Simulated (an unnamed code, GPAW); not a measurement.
# STM contrast on 1T-CrSTe under 2H-CrSeTe, AA', part 2 of 4

Aim: Tersoff-Hamann images of 1T-CrSTe under 2H-CrSeTe, AA' at several biases.

GPAW 26.7.0 and the unnamed code; unnamed-code plane waves; layer without images along its normal, relaxation of atoms and in-plane cell, with D3(BJ) dispersion (the session's first sound run).

So far. Step 2 (Relaxation): The relaxation lowered the energy of the cell by 0.0927 eV.

## (3) The slab's potential

With the geometry fixed, the planar mean of the potential gives the vacuum level on each side.

This step: GPAW, PAW setups; slab in vacuum (GPAW 26.7.0).

The cell differs from the one that the last finished run ended in (c 42.671 → 23.526 Å).

run.py

```python
import json
import numpy as np
from ase import Atoms
from ase.dft.stm import STM
from gpaw import GPAW, PW

slab = Atoms(
    ['Te', 'Cr', 'S', 'Te', 'Cr', 'Se'],
    positions=[
        [1.68098, 0.97051, 7.00000],
        [0.00000, -0.00000, 8.95716],
        [-0.00000, 1.94103, 10.16185],
        [0.00000, -0.00000, 13.27612],
        [-0.00000, 1.94103, 15.03966],
        [0.00000, -0.00000, 16.52556]],
    cell=[[3.36196, -0.0, 0.0], [-1.68098, 2.91154, -0.0], [0.0, -0.0, 23.5256]],
    pbc=[True, True, False],
    magmoms=[0.0, 3.0, 0.0, 0.0, 0.0, 0.0])

slab.calc = GPAW(mode=PW(400), xc='PBE', kpts={'size': (9, 9, 1), 'gamma': True},
                 occupations={'name': 'fermi-dirac', 'width': 0.05}, nbands='140%',
                 convergence={'density': 1e-05}, maxiter=200,
                 poissonsolver={'dipolelayer': 'xy'},
                 symmetry={'tolerance': 1e-3}, txt='slab.txt')
result = {}
energy = slab.get_potential_energy()
fermi = slab.calc.get_fermi_level()
v = slab.calc.get_electrostatic_potential().mean((0, 1)) - fermi
n = slab.calc.get_pseudo_density().mean((0, 1))
L = slab.cell[2, 2]
z = np.arange(len(v)) * L / len(v)
low, high = slab.positions[:, 2].min(), slab.positions[:, 2].max()
below, above = np.interp([low - 4.8, high + 4.8], z, v)
slopes = [np.interp(x, z, np.gradient(v, z)) for x in (low - 4.8, high + 4.8)]
eps = np.array([[slab.calc.get_eigenvalues(k, s) for k in range(len(slab.calc.get_ibz_k_points()))]
                for s in range(slab.calc.get_number_of_spins())]) - fermi
top, bottom = eps[eps < 0].max(), eps[eps > 0].min()
dipole = slab.get_dipole_moment()[2]
print(f'energy {energy:.4f} eV, Fermi level {fermi:.4f} eV, dipole {dipole:.5f} e A')
print(f'potential 4.8 A off the faces, from the Fermi level: lower {below:.4f} eV, upper {above:.4f} eV')
print(f'slope of the potential there: lower {slopes[0]:.5f}, upper {slopes[1]:.5f} eV/A')
print(f'nearest levels on the mesh: {top:.4f} and {bottom:.4f} eV')
print('magnetic moment', round(slab.get_magnetic_moment(), 3))
result.update(energy=energy, fermi=fermi, dipole=dipole, below=below, above=above, slopes=slopes, edges=[top, bottom],
              z=z.tolist(), v=v.tolist(), n=n.tolist(), positions=slab.positions.tolist(),
              forces=slab.get_forces(apply_constraint=False).tolist(), moments=slab.get_magnetic_moments().tolist())

# Images need the states of the whole zone, up to time reversal
slab.calc = slab.calc.fixed_density(symmetry={'point_group': False}, txt='states.txt',
                                    convergence={'bands': 'CBM+1.3'})
stm = STM(slab)
result['stm'] = []
for bias in [-1.0, 1.0]:
    height = high + 4.0
    current = stm.get_averaged_current(bias, height)
    x, y, h = stm.scan(bias, current)
    i, f = divmod(height / L * stm.ldos.shape[2], 1)
    I = abs((1 - f) * stm.ldos[:, :, int(i)] + f * stm.ldos[:, :, int(i) + 1])
    print(f'bias {bias} V: mean current at 4.0 A {current:.4e}, corrugation {np.ptp(h):.4f} A')
    result['stm'].append(dict(bias=bias, current=current, h=(h - high).tolist(), I=I.tolist()))
json.dump(result, open('result.json', 'w'))
```

Run with:

```bash
$ OMP_NUM_THREADS=1 OPENBLAS_NUM_THREADS=2 python run.py
```

Log:

```text
energy -34.6722 eV, Fermi level 1.7403 eV, dipole -0.04401 e A
potential 4.8 A off the faces, from the Fermi level: lower 4.5492 eV, upper 5.3577 eV
slope of the potential there: lower -0.00023, upper 0.00012 eV/A
nearest levels on the mesh: -0.0241 and 0.0383 eV
magnetic moment 2.573
bias -1.0 V: mean current at 4.0 A 1.2515e-05, corrugation 0.1384 A
bias 1.0 V: mean current at 4.0 A 2.0029e-06, corrugation 0.0978 A
```

Numbers from this step:

```
dipole along the normal                    : -0.04401 e·Å
levels nearest the Fermi level on the mesh : -0.02413, 0.03827 eV from the Fermi level
upper work function                        : 5.358 eV
lower work function                        : 4.549 eV
site moments                               : -0.07256, 2.477, -0.07254, -0.003785, 0.006456, -3.75e-4 μB
corrugation -1                             : 0.1384 Å
corrugation 1                              : 0.09776 Å
sum of the site moments                    : 2.334 μB
```

Electrostatic potential energy of an electron (without an applied field's), less the Fermi level, planar mean against z:

```csv
z (Å),"electrostatic potential energy of an electron (without an applied field's), less the Fermi level, planar mean (eV)"
0.0,4.95
0.5,4.55
1.0,4.55
1.5,4.55
2.0,4.55
2.5,4.55
3.0,4.55
3.5,4.55
4.0,4.53
4.5,4.49
5.0,4.29
5.5,3.47
6.0,0.194
6.5,-10.8
7.0,-23.4
7.5,-11.3
8.0,-2.54
8.5,-6.37
9.0,-12.8
9.5,-8.18
10.0,-15.4
10.5,-8.47
11.0,1.82
11.5,3.90
12.0,2.62
12.5,-3.32
13.0,-18.4
13.5,-20.0
14.0,-6.14
14.5,-5.37
15.0,-12.3
15.5,-6.78
16.0,-7.40
16.5,-19.4
17.0,-6.42
17.5,2.44
18.0,4.70
18.5,5.21
19.0,5.32
19.5,5.35
20.0,5.36
20.5,5.36
21.0,5.36
21.5,5.36
22.0,5.36
22.5,5.36
23.0,5.36
```

The pseudo valence density, planar mean oscillates, so the rows of the table below give means over windows of 1 Å about each position, cut where the curve ends. Its maxima inside the range that stand out by 2 % of the span (Å: e/Å³): 6.5: 0.331, 7.6: 0.366, 9.0: 0.532, 9.7: 0.505, 12.8: 0.324, 13.9: 0.392, 15.1: 0.499, 16.0: 0.444, 17.0: 0.354. Its minima: 6.9: 0.117, 8.2: 0.267, 9.5: 0.484, 11.6: 0.0596, 13.2: 0.112, 14.3: 0.337, 15.5: 0.392, 16.6: 0.217.

Table of pseudo valence density, planar mean by z; means over each step:

z (Å), pseudo valence density, planar mean (e/Å³) and a bar:
```
        2      0.000 
        3      0.000 
        4      0.001 
        5      0.017 #
        6      0.180 ############
        7      0.230 ###############
        8      0.306 ####################
        9      0.467 ##############################
       10      0.440 ############################
       11      0.196 #############
       12      0.120 ########
       13      0.231 ###############
       14      0.344 ######################
       15      0.435 ############################
       16      0.389 #########################
       17      0.272 #################
       18      0.047 ###
       19      0.002 
       20      0.000 
       21      0.000
```

Tip height over the top atom over a1 and a2. Sample bias -1 V, constant current at the mean current 4.0 Å over the top atom.

Ten even steps from '_' (3.91 Å) to '@' (4.05 Å):
```
@@@@@@%%##++==----==++##%%@@@@@@
@@@@%%##**==------==**##%%@@@@@@
%%%%##**++--::::--++**##%%%%@@@@
%%##**++--......--++**##%%%%%%%%
**++==--..____..--==++**########
++==--::..__..::--==++**********
==----::....::----==++++++++++++
==--------------================
======++++======================
++++******++++++==============++
**########****++============++**
%%%%%%%%%%##**++==========++**##
%%@@@@%%%%##**++========++**##%%
@@@@@@@@%%##**++======++**##%%@@
@@@@@@@@%%##**++====++**##%%@@@@
@@@@@@%%%%**++======++**%%%%@@@@
```
Columns: a1 from 0 to 0.938; rows upwards: a2 from 0 to 0.938.

Local density of states summed over the bias window over a1 and a2. Sample bias -1 V, constant height 4.0 Å over the top atom.

Ten even steps from '0' (1.03 × 1e-5 arbitrary) to '9' (1.49 × 1e-5 arbitrary):
```
9987543223457899
9876432223467899
8765321123567888
6543210123456777
5432100123456666
4321000123445554
3221111223334433
3222222233333333
3333333333222233
4445444332222233
5566554332222334
6777665432223456
8888765432234567
9998765333335678
9998764333346789
9998654333456899
```
Columns: a1 from 0 to 0.938; rows upwards: a2 from 0 to 0.938.

Tip height over the top atom over a1 and a2. Sample bias 1 V, constant current at the mean current 4.0 Å over the top atom.

Values in Å, 16 rows by 16 columns:
```
4.031 4.034 4.031 4.021 4.010 3.999 3.990 3.984 3.984 3.990 3.999 4.010 4.021 4.031 4.034 4.031
4.029 4.031 4.027 4.014 3.998 3.985 3.976 3.971 3.976 3.985 3.998 4.014 4.027 4.031 4.029 4.027
4.022 4.021 4.014 3.995 3.977 3.968 3.959 3.959 3.968 3.977 3.995 4.014 4.021 4.022 4.025 4.025
4.013 4.010 3.998 3.977 3.965 3.953 3.943 3.953 3.965 3.977 3.998 4.010 4.013 4.019 4.024 4.019
4.004 3.999 3.985 3.968 3.953 3.936 3.936 3.953 3.968 3.985 3.999 4.004 4.008 4.014 4.014 4.008
3.997 3.990 3.976 3.959 3.943 3.936 3.943 3.959 3.976 3.990 3.997 4.001 4.002 4.002 4.002 4.000
3.990 3.984 3.971 3.959 3.953 3.953 3.959 3.971 3.984 3.990 3.995 3.999 3.995 3.995 3.999 3.995
3.987 3.984 3.976 3.968 3.965 3.968 3.976 3.984 3.987 3.989 3.994 3.994 3.991 3.994 3.994 3.989
3.990 3.991 3.985 3.977 3.977 3.985 3.991 3.990 3.989 3.991 3.990 3.984 3.984 3.990 3.991 3.989
3.997 3.999 3.998 3.995 3.998 3.999 3.997 3.995 3.995 3.990 3.980 3.973 3.980 3.990 3.995 3.995
4.004 4.010 4.014 4.014 4.010 4.004 4.001 3.999 3.994 3.984 3.973 3.973 3.984 3.994 3.999 4.001
4.013 4.021 4.027 4.021 4.013 4.009 4.002 3.995 3.991 3.984 3.980 3.984 3.991 3.995 4.002 4.009
4.022 4.031 4.031 4.022 4.019 4.014 4.002 3.995 3.994 3.990 3.990 3.994 3.995 4.002 4.014 4.019
4.029 4.034 4.029 4.025 4.024 4.014 4.002 3.999 3.995 3.991 3.995 3.999 4.002 4.014 4.024 4.025
4.031 4.031 4.027 4.025 4.019 4.009 4.001 3.995 3.989 3.989 3.995 4.001 4.009 4.019 4.025 4.027
4.032 4.031 4.029 4.022 4.013 4.004 3.997 3.990 3.987 3.990 3.997 4.004 4.013 4.022 4.029 4.031
```
Columns: a1 from 0 to 0.938; rows upwards: a2 from 0 to 0.938.

Local density of states summed over the bias window over a1 and a2. Sample bias 1 V, constant height 4.0 Å over the top atom.

Values in units of 1e-6 arbitrary, 16 rows by 16 columns:
```
2.2 2.2 2.2 2.1 2.1 2.0 2.0 1.9 1.9 2.0 2.0 2.1 2.1 2.2 2.2 2.2
2.2 2.2 2.2 2.1 2.0 1.9 1.9 1.9 1.9 1.9 2.0 2.1 2.2 2.2 2.2 2.2
2.1 2.1 2.1 2.0 1.9 1.9 1.8 1.8 1.9 1.9 2.0 2.1 2.1 2.1 2.2 2.2
2.1 2.1 2.0 1.9 1.8 1.8 1.8 1.8 1.8 1.9 2.0 2.1 2.1 2.1 2.2 2.1
2.0 2.0 1.9 1.9 1.8 1.8 1.8 1.8 1.9 1.9 2.0 2.0 2.1 2.1 2.1 2.1
2.0 2.0 1.9 1.8 1.8 1.8 1.8 1.8 1.9 2.0 2.0 2.0 2.0 2.0 2.0 2.0
2.0 1.9 1.9 1.8 1.8 1.8 1.8 1.9 1.9 2.0 2.0 2.0 2.0 2.0 2.0 2.0
1.9 1.9 1.9 1.9 1.8 1.9 1.9 1.9 1.9 1.9 2.0 2.0 1.9 2.0 2.0 1.9
2.0 2.0 1.9 1.9 1.9 1.9 2.0 2.0 1.9 1.9 1.9 1.9 1.9 1.9 1.9 1.9
2.0 2.0 2.0 2.0 2.0 2.0 2.0 2.0 2.0 1.9 1.9 1.8 1.9 1.9 2.0 2.0
2.0 2.1 2.1 2.1 2.1 2.0 2.0 2.0 2.0 1.9 1.8 1.8 1.9 2.0 2.0 2.0
2.1 2.1 2.2 2.1 2.1 2.1 2.0 2.0 1.9 1.9 1.9 1.9 1.9 2.0 2.0 2.1
2.1 2.2 2.2 2.1 2.1 2.1 2.0 2.0 2.0 1.9 1.9 2.0 2.0 2.0 2.1 2.1
2.2 2.2 2.2 2.2 2.2 2.1 2.0 2.0 2.0 1.9 2.0 2.0 2.0 2.1 2.2 2.2
2.2 2.2 2.2 2.2 2.1 2.1 2.0 2.0 1.9 1.9 2.0 2.0 2.1 2.1 2.2 2.2
2.2 2.2 2.2 2.1 2.1 2.0 2.0 2.0 1.9 2.0 2.0 2.0 2.1 2.1 2.2 2.2
```
Columns: a1 from 0 to 0.938; rows upwards: a2 from 0 to 0.938.

Site moment by atom:

```csv
atom,site moment (μB)
Te1,-0.07
Cr2,2.48
S3,-0.07
Te4,0.00
Cr5,0.01
Se6,0.00
```

Force by atom:

```csv
atom,x (eV/Å),y (eV/Å),z (eV/Å),size
Te1,0.000,0.000,-0.137,0.137
Cr2,0.000,0.000,-0.172,0.172
S3,0.000,0.000,0.114,0.114
Te4,0.000,0.000,0.070,0.070
Cr5,0.000,0.000,-0.037,0.037
Se6,0.000,0.000,0.161,0.161
```

The potential is flat to 2.3e-4 eV/Å where it is read, so the vacuum is wide enough. The geometry is the other program's minimum (found with a dispersion term); here the largest force on a free atom is 0.17 eV/Å.

(Continued in part 3 of 4.)

[Logs are printed without paths, hosts, clocks, repeated set-up lines and the standing remarks that a program may print on its own settings, such as how far it seeks lower states.]

[Hosts, paths, dates, database ids (printed as entryN), source tags and the programs' standing remarks are cut or masked in the printed files.]
